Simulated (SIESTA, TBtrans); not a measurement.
**4 layers of MgO(001) between Fe(100) leads (relaxed at zero bias, lead layers held): electron transport**

Which level of theory is enough for the transmission of 4 layers of MgO(001) between Fe(100) leads (relaxed at zero bias, lead layers held)? The current runs along the third cell vector; the first and last atoms are layers of the leads.

Main program and level: SIESTA 5.4.2 and TBtrans 5.4.2; PBE, numerical atomic orbitals (DZP), PseudoDojo norm-conserving files converted to PSML; other levels are named step by step, in the first sound run; inputs show where later runs differ.

## Step 1: The starting structure

The cell holds 24 atoms: 16 Fe, 4 O and 4 Mg. Its edges and angles: a = 2.830 Å, b = 2.830 Å, c = 31.845 Å, α = 90.0°, β = 90.0°, γ = 90.0°. Regions: left electrode layer, 6 atoms (6 Fe); scattering region, 12 atoms (4 Fe, 4 O and 4 Mg); right electrode layer, 6 atoms (6 Fe). The structure's axis is c.

## Step 2: Relaxing the channel

The cell was put together by a script, and a conductance hangs on how the channel binds, so the channel relaxes first, in a cell of fixed length. The input lists the atoms that are held; the electrode layers are among them, since they must match the electrode run.

Input file RELAX.fdf:

```
SystemLabel RELAX
NumberOfAtoms 24
NumberOfSpecies 3
%block ChemicalSpeciesLabel
  1 26 Fe
  2 8 O
  3 12 Mg
%endblock ChemicalSpeciesLabel
LatticeConstant 1.0 Ang
%block LatticeVectors
  2.830000 0.000000 0.000000
  0.000000 2.830000 0.000000
  0.000000 0.000000 31.845000
%endblock LatticeVectors
AtomicCoordinatesFormat Ang
%block AtomicCoordinatesAndAtomicSpecies
  0.000000 0.000000 0.707500 1
  1.415000 1.415000 2.122500 1
  0.000000 0.000000 3.537500 1
  1.415000 1.415000 4.952500 1
  0.000000 0.000000 6.367500 1
  1.415000 1.415000 7.782500 1
  0.000000 0.000000 9.197500 1
  1.415000 1.415000 10.612500 1
  1.415000 1.415000 12.772500 2
  0.000000 0.000000 12.772500 3
  0.000000 0.000000 14.872500 2
  1.415000 1.415000 14.872500 3
  1.415000 1.415000 16.972500 2
  0.000000 0.000000 16.972500 3
  0.000000 0.000000 19.072500 2
  1.415000 1.415000 19.072500 3
  0.000000 0.000000 21.232500 1
  1.415000 1.415000 22.647500 1
  0.000000 0.000000 24.062500 1
  1.415000 1.415000 25.477500 1
  0.000000 0.000000 26.892500 1
  1.415000 1.415000 28.307500 1
  0.000000 0.000000 29.722500 1
  1.415000 1.415000 31.137500 1
%endblock AtomicCoordinatesAndAtomicSpecies
%block DM.InitSpin
  1 2.50
  2 2.50
  3 2.50
  4 2.50
  5 2.50
  6 2.50
  7 2.50
  8 2.50
  17 2.50
  18 2.50
  19 2.50
  20 2.50
  21 2.50
  22 2.50
  23 2.50
  24 2.50
%endblock DM.InitSpin
XC.Functional GGA
XC.Authors PBE
PAO.BasisSize DZP
PAO.EnergyShift 0.01 Ry
PAO.SplitNorm 0.15
Mesh.Cutoff 200 Ry
ElectronicTemperature 1200 K
Spin polarized
MaxSCFIterations 100
SCF.MustConverge false
SCF.DM.Tolerance 0.001
SCF.H.Tolerance 0.01 eV
SCF.Mixer.Method Pulay
SCF.Mixer.Weight 0.1
SCF.Mixer.History 8
WriteMullikenPop 1
%block kgrid.MonkhorstPack
  4 0 0 0.0
  0 4 0 0.0
  0 0 1 0.0
%endblock kgrid.MonkhorstPack
Diag.ParallelOverK true
MD.TypeOfRun Broyden
MD.Steps 14
MD.MaxForceTol 0.1 eV/Ang
MD.MaxDispl 0.15 Ang
Geometry.Must.Converge false
WriteForces true
WriteMDXmol true
%block Geometry.Constraints
  atom [1 -- 6]
  atom [19 -- 24]
%endblock Geometry.Constraints
```

Started as:

```bash
$ OMP_NUM_THREADS=1 mpirun -n 4 siesta RELAX.fdf > relax.out
```

What it wrote:

```text
[set-up: chosen lines alone; mixer, timer, moment and ruler lines and repeats of a warning are left out throughout]
                           *  WELCOME TO SIESTA  *
reinit: Reading from file RELAX.fdf
reinit: System Label: RELAX
Semicore shell(s) with  8 electrons included in the valence for Fe
Semicore shell(s) with  8 electrons included in the valence for Mg
%block PAO.Basis                 # Define Basis set
# WARNING: This information might be incomplete!
Fe                    5                    # Species label, number of l-shells
 n=3   0   1                         # n, l, Nzeta
   2.379
   1.000
 n=4   0   2                         # n, l, Nzeta
   6.575      4.796
   1.000      1.000
 n=3   1   1                         # n, l, Nzeta
   2.635
   1.000
 n=4   1   1                         # n, l, Nzeta
   6.575
   1.000
 n=3   2   2                         # n, l, Nzeta
   4.098      2.575
   1.000      1.000
O                     2                    # Species label, number of l-shells
 n=2   0   2                         # n, l, Nzeta
   3.532      2.299
   1.000      1.000
 n=2   1   2 P   1                   # n, l, Nzeta, Polarization, NzetaPol
   4.300      2.782
   1.000      1.000
Mg                    4                    # Species label, number of l-shells
 n=2   0   1                         # n, l, Nzeta
   2.332
   1.000
 n=3   0   2                         # n, l, Nzeta
   7.124      5.248
   1.000      1.000
 n=2   1   1                         # n, l, Nzeta
   2.593
   1.000
 n=3   1   1                         # n, l, Nzeta
   7.124
   1.000
%endblock PAO.Basis
siesta: System type = bulk
initatomlists: Number of atoms, orbitals, and projectors:     24   392   372
redata: Spin configuration                          = collinear
redata: Mesh Cutoff                                 =   200.0000 Ry
redata: Max. number of SCF Iter                     =      100
Total number of electrons:   320.000000
siesta: k-grid: Number of k-points = 11
  [ 1 -- 6 ]
  [ 19 -- 24 ]
                        Begin Broyden opt. move =      0
Attempting to read DM from file... Failed...
InitMesh: MESH = 30 x 30 x 288 = 259200
InitMesh: Mesh cutoff (required, used) =   200.000   226.050 Ry
[...]
iscf     Eharris(eV)        E_KS(eV)     FreeEng(eV)     dDmax    Ef(eV) dHmax(eV)
   scf:    1   -62560.989795   -62763.947722   -62764.662758  0.577561 -2.183700 18.840961
   scf:    2   -62501.057524   -62691.263256   -62691.945803  0.133503 -3.121640100.174467
   scf:    3   -62098.557250   -62433.492866   -62434.173231  0.129971 -3.043602181.925200
   scf:    4   -62563.046055   -62764.960837   -62765.588295  0.409218 -3.906767 37.447846
   scf:    5   -62803.922027   -62796.673418   -62797.360939  0.067388 -3.889487 31.619574
   scf:    6   -62802.492213   -62804.964982   -62805.599800  0.083124 -4.260895 29.934827
   scf:    7   -62809.690480   -62820.187282   -62820.848769  0.136472 -4.372263  8.404651
   scf:    8   -62821.827190   -62821.355608   -62822.014714  0.016829 -4.349832  7.753687
   scf:    9   -62822.111273   -62821.804100   -62822.463111  0.007548 -4.335920  8.420082
   scf:   10   -62819.855366   -62822.829567   -62823.484086  0.043339 -4.191547  5.193053
   scf:   11   -62823.401368   -62823.468865   -62824.125476  0.019717 -4.223787  0.862069
   scf:   12   -62823.364515   -62823.446987   -62824.102936  0.007982 -4.219900  1.752119
[... 248 or more further cycles, with the geometry moves between them ...]
   scf:   21   -62823.776684   -62823.777811   -62824.415142  0.001049 -4.326040  0.189754
   scf:   22   -62823.778159   -62823.778267   -62824.415508  0.000494 -4.326512  0.092955
   scf:   23   -62823.777358   -62823.777984   -62824.415395  0.000843 -4.326161  0.095889
   scf:   24   -62823.777742   -62823.778096   -62824.415389  0.000797 -4.326639  0.149395
   scf:   25   -62823.774819   -62823.777149   -62824.414826  0.001100 -4.324517  0.170963
   scf:   26   -62823.777932   -62823.778160   -62824.415594  0.000780 -4.325912  0.090731
   scf:   27   -62823.778079   -62823.778144   -62824.415627  0.000167 -4.325643  0.069362
   scf:   28   -62823.772496   -62823.776353   -62824.414212  0.001151 -4.324146  0.286409
   scf:   29   -62823.778334   -62823.778174   -62824.415701  0.000951 -4.325301  0.023084
   scf:   30   -62823.777875   -62823.778041   -62824.415698  0.000266 -4.325062  0.034631
   scf:   31   -62823.778145   -62823.778106   -62824.415708  0.000152 -4.325207  0.016236
   scf:   32   -62823.778049   -62823.778079   -62824.415713  0.000067 -4.325151  0.004848
SCF Convergence by DM+H criterion
max |DM_out - DM_in|         :     0.0000668367
max |H_out - H_in|      (eV) :     0.0048484636
SCF cycle converged after 32 iterations
[...]
siesta: E_KS(eV) =           -62823.7781
[...]
Max    0.097281    constrained
[...]
outcoor: Relaxed atomic coordinates (Ang):
[...]
siesta: Final energy (eV):
siesta:  Band Struct. =  -11473.851635
siesta:       Kinetic =   30048.907708
siesta:       Hartree =   39211.373164
siesta:         Edftu =       0.000000
siesta:       Eso     =       0.000000
siesta:    Ext. field =       0.000000
siesta:         Exch. =   -8586.844795
siesta:         Corr. =    -496.727881
siesta:     Bulk bias =       0.000000
siesta:   Exch.-corr. =   -9083.572676
siesta:  Ion-electron = -110512.827944
siesta:       Ion-ion =  -12487.658330
siesta:       Ekinion =       0.000000
siesta: D3 dispersion =       0.000000
siesta:         Total =  -62823.778079
siesta:         Fermi =      -4.325151
siesta: Atomic forces (eV/Ang):
siesta:      1    0.000000   -0.000000   -0.023897
siesta:      2    0.000000    0.000000    0.034259
siesta:      3   -0.000000   -0.000000   -0.018154
siesta:      4    0.000000    0.000000    0.029117
siesta:      5   -0.000000    0.000000   -0.220081
siesta:      6   -0.000001    0.000005   -0.375335
siesta:      7    0.000001   -0.000010   -0.020389
siesta:      8    0.000002   -0.000000    0.047681
siesta:      9   -0.000000    0.000000   -0.026597
siesta:     10   -0.000000   -0.000000   -0.097281
siesta:     11   -0.000000    0.000000   -0.009574
siesta:     12   -0.000001    0.000001   -0.078604
siesta:     13   -0.000001   -0.000001    0.011345
siesta:     14    0.000000   -0.000002    0.076572
siesta:     15    0.000002    0.000002    0.027475
siesta:     16   -0.000001   -0.000001    0.097186
siesta:     17   -0.000001   -0.000003   -0.045189
siesta:     18   -0.000002    0.000005    0.018222
siesta:     19    0.000001   -0.000001    0.375407
siesta:     20    0.000000   -0.000000    0.220420
siesta:     21   -0.000000   -0.000000   -0.028848
siesta:     22   -0.000000    0.000000    0.018421
siesta:     23    0.000000   -0.000000   -0.034406
siesta:     24   -0.000000    0.000000    0.023693
siesta: ----------------------------------------
siesta:    Tot    0.000001   -0.000005    0.001443
[...]
WARNING: BASIS_ENTHALPY and BASIS_HARRIS_ENTHALPY files are deprecated. They will be removed in future releases.
[...]
Mulliken Atomic Populations:
Atom #   charge [q] valence [e]      Sz [e]  Species
     1    -0.000716   16.000716    2.203090  Fe
     2     0.000068   15.999932    2.202668  Fe
     3     0.000093   15.999907    2.204291  Fe
     4     0.001885   15.998115    2.198538  Fe
     5    -0.008144   16.008144    2.182069  Fe
     6     0.027088   15.972912    2.291533  Fe
     7    -0.101362   16.101362    2.284758  Fe
     8     0.150891   15.849109    2.875245  Fe
     9    -0.955462    6.955462    0.033932  O
    10     0.898915    9.101085   -0.060595  Mg
    11    -1.048793    7.048793    0.001779  O
    12     1.035662    8.964338    0.005230  Mg
    13    -1.048830    7.048830    0.001781  O
    14     1.035666    8.964334    0.005231  Mg
    15    -0.955599    6.955599    0.033922  O
    16     0.898640    9.101360   -0.060601  Mg
    17     0.150686   15.849314    2.875057  Fe
    18    -0.101150   16.101150    2.285147  Fe
    19     0.027126   15.972874    2.291769  Fe
    20    -0.008198   16.008198    2.182182  Fe
    21     0.001795   15.998205    2.198445  Fe
    22     0.000116   15.999884    2.204102  Fe
    23     0.000226   15.999774    2.202665  Fe
    24    -0.000603   16.000603    2.203370  Fe
-------------------------------------------
 Total     0.000000               36.845607
[...]
Job completed
Job completed
```

Elapsed: 33 min, on 4 MPI ranks of Intel Xeon Platinum 8259CL at 2.50GHz (Skylake/Cascade Lake), shared host; peak memory 1.1 GiB.

The steps of the relaxation:

```
step  energy less that of the first step (eV)
   1                                   0.0000
   2                                  -0.0557
   3                                  -0.0964
   4                                  -0.1142
   5                                  -0.1281
   6                                  -0.1392
   7                                  -0.1378
   8                                  -0.1465
   9                                  -0.1464
  10                                  -0.1470
  11                                  -0.1463
```

The atoms that moved most (Å):

| atom | dx | dy | dz | length |
| --- | --- | --- | --- | --- |
| Mg16 | 0.000 | 0.000 | 0.125 | 0.125 |
| Mg10 | 0.000 | 0.000 | -0.125 | 0.125 |
| Fe8 | 0.000 | 0.000 | -0.114 | 0.114 |
| Fe17 | 0.000 | 0.000 | 0.114 | 0.114 |
| O9 | 0.000 | 0.000 | -0.071 | 0.071 |
| O15 | 0.000 | 0.000 | 0.071 | 0.071 |
| O11 | 0.000 | 0.000 | -0.034 | 0.034 |
| O13 | 0.000 | 0.000 | 0.034 | 0.034 |

Final coordinates:

```xyz
24
Lattice="2.8300 0.0000 0.0000 0.0000 2.8300 0.0000 0.0000 0.0000 31.8450" Properties=species:S:1:pos:R:3 pbc="T T T"
Fe    0.0000    0.0000    0.7075
Fe    1.4150    1.4150    2.1225
Fe    0.0000    0.0000    3.5375
Fe    1.4150    1.4150    4.9525
Fe    0.0000    0.0000    6.3675
Fe    1.4150    1.4150    7.7825
Fe    0.0000    0.0000    9.1780
Fe    1.4150    1.4150   10.4985
O     1.4150    1.4150   12.7011
Mg    0.0000    0.0000   12.6475
O     0.0000    0.0000   14.8384
Mg    1.4150    1.4150   14.8448
O     1.4150    1.4150   17.0062
Mg    0.0000    0.0000   17.0006
O     0.0000    0.0000   19.1434
Mg    1.4150    1.4150   19.1978
Fe    0.0000    0.0000   21.3465
Fe    1.4150    1.4150   22.6670
Fe    0.0000    0.0000   24.0625
Fe    1.4150    1.4150   25.4775
Fe    0.0000    0.0000   26.8925
Fe    1.4150    1.4150   28.3075
Fe    0.0000    0.0000   29.7225
Fe    1.4150    1.4150   31.1375
```

This step gave:

```
free energy                            : -62824.4157 eV
Fermi energy                           : -4.325 eV
orbitals                               : 392
largest force component on a free atom : 0.09728 eV/Å
geometry steps                         : 12
```

Mulliken moment by atom:

```csv
atom,Mulliken moment (μB)
Fe1,2.20
Fe2,2.20
Fe3,2.20
Fe4,2.20
Fe5,2.18
Fe6,2.29
Fe7,2.29
Fe8,2.88
O9,0.03
Mg10,-0.06
O11,0.00
Mg12,0.01
O13,0.00
Mg14,0.01
O15,0.03
Mg16,-0.06
Fe17,2.88
Fe18,2.29
Fe19,2.29
Fe20,2.18
Fe21,2.20
Fe22,2.20
Fe23,2.20
Fe24,2.20
```

The path lists 11 of the run's 12 geometries; the energy of the last one is missing from the table. From the first geometry to the last the energy changes by -0.150 eV.

(Part 1 of 4 ends here.)

[Logs are printed without paths, hosts, clocks, repeated set-up lines and the standing remarks that a program may print on its own settings, such as how far it seeks lower states.]

[Hosts, paths, dates, database ids (printed as entryN), source tags and the programs' standing remarks are cut or masked in the printed files.]

[The hand estimate by Mott's formula is printed only where it lies within 25 % of the full integral.]
